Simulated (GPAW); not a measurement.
## Pb(111): dipole along the normal against field, fitted and tested on a withheld row

System: Pb(111), 2 Pb in the cell. Cell as run: a = 3.500, b = 3.500, c = 20.858 Å, angles 90.0, 90.0, 60.0°, 2 atoms. From the study “A 2-layer slab of Pb(111) in an electric field”.

Method: GPAW, PAW setups; slab in vacuum; induced dipole against applied field (GPAW 26.7.0). Settings shared by all rows: cutoff 400 eV. The in-plane lattice was kept as typed, which isn't the functional's own and leaves some strain; spin-orbit coupling and temperature are left out.

The table, with one value held back:

```tsv
field (V/Å)	dipole along the normal (e·Å)
-0.2	-0.0712
-0.1	-0.0355
-0.05	-0.0178
0	0.0001
0.05	?
0.1	0.0356
0.2	0.0712
0.3	0.1069
```

**Question.** Choose a law, fit it, and give the withheld dipole along the normal (field = 0.05 V/Å).

**Law.** In a weak field the induced dipole is proportional to the field, so the points should lie on a straight line whose intercept is the permanent dipole. In symbols, p = c0 + c1 F, with dipole along the normal in e·Å.

**Fit.** Least squares on 7 rows: the means are 0.0357143 for F and 0.0127571 for the value; the sums about the means are Sxx = 0.183571 and Sxy = 0.0653607. So c1 = Sxy/Sxx = 0.356051 and c0 = 0.0127571 − c1 × 0.0357143 = 4.1051e-5.

```tsv
field (V/Å)	computed	fit	computed − fit
-0.2	-0.0712	-0.07117	-0.00003
-0.1	-0.0355	-0.03556	0.00006
-0.05	-0.0178	-0.01776	-0.00004
0	0.0001	0.00004	0.00006
0.1	0.0356	0.03565	-0.00005
0.2	0.0712	0.07125	-0.00005
0.3	0.1069	0.10686	0.00004
```

The slope, 0.356 e Å²/V, is the response of the cell; times 14.40 eV Å it is a polarisability volume α of 5.13 Å³. Over the cell's area of 10.61 Å², 4πα/A = 6.07 Å, which in a slab model is d (1 − 1/ε).

**Prediction.** At field = 0.05 V/Å the law predicts 0.01784 e·Å. The computed value is 0.0178 e·Å, within one unit of its last digit of the prediction. The row lies between fitted rows, so this is an interpolation. The miss is of the size of the rounding of the printed values.

Measured cost of this study's runs, whether or not they are used above (GPAW, whole script, PBE, Pb, 2 atoms, k-mesh 10×10, cutoff 400 eV): 8 runs, 50 s to 3.8 min each, on 1 thread of Arm Neoverse N1, shared host.

[Logs are printed without paths, hosts, clocks, repeated set-up lines and the standing remarks that a program may print on its own settings, such as how far it seeks lower states.]

[Hosts, paths, dates, database ids (printed as entryN), source tags and the programs' standing remarks are cut or masked in the printed files.]
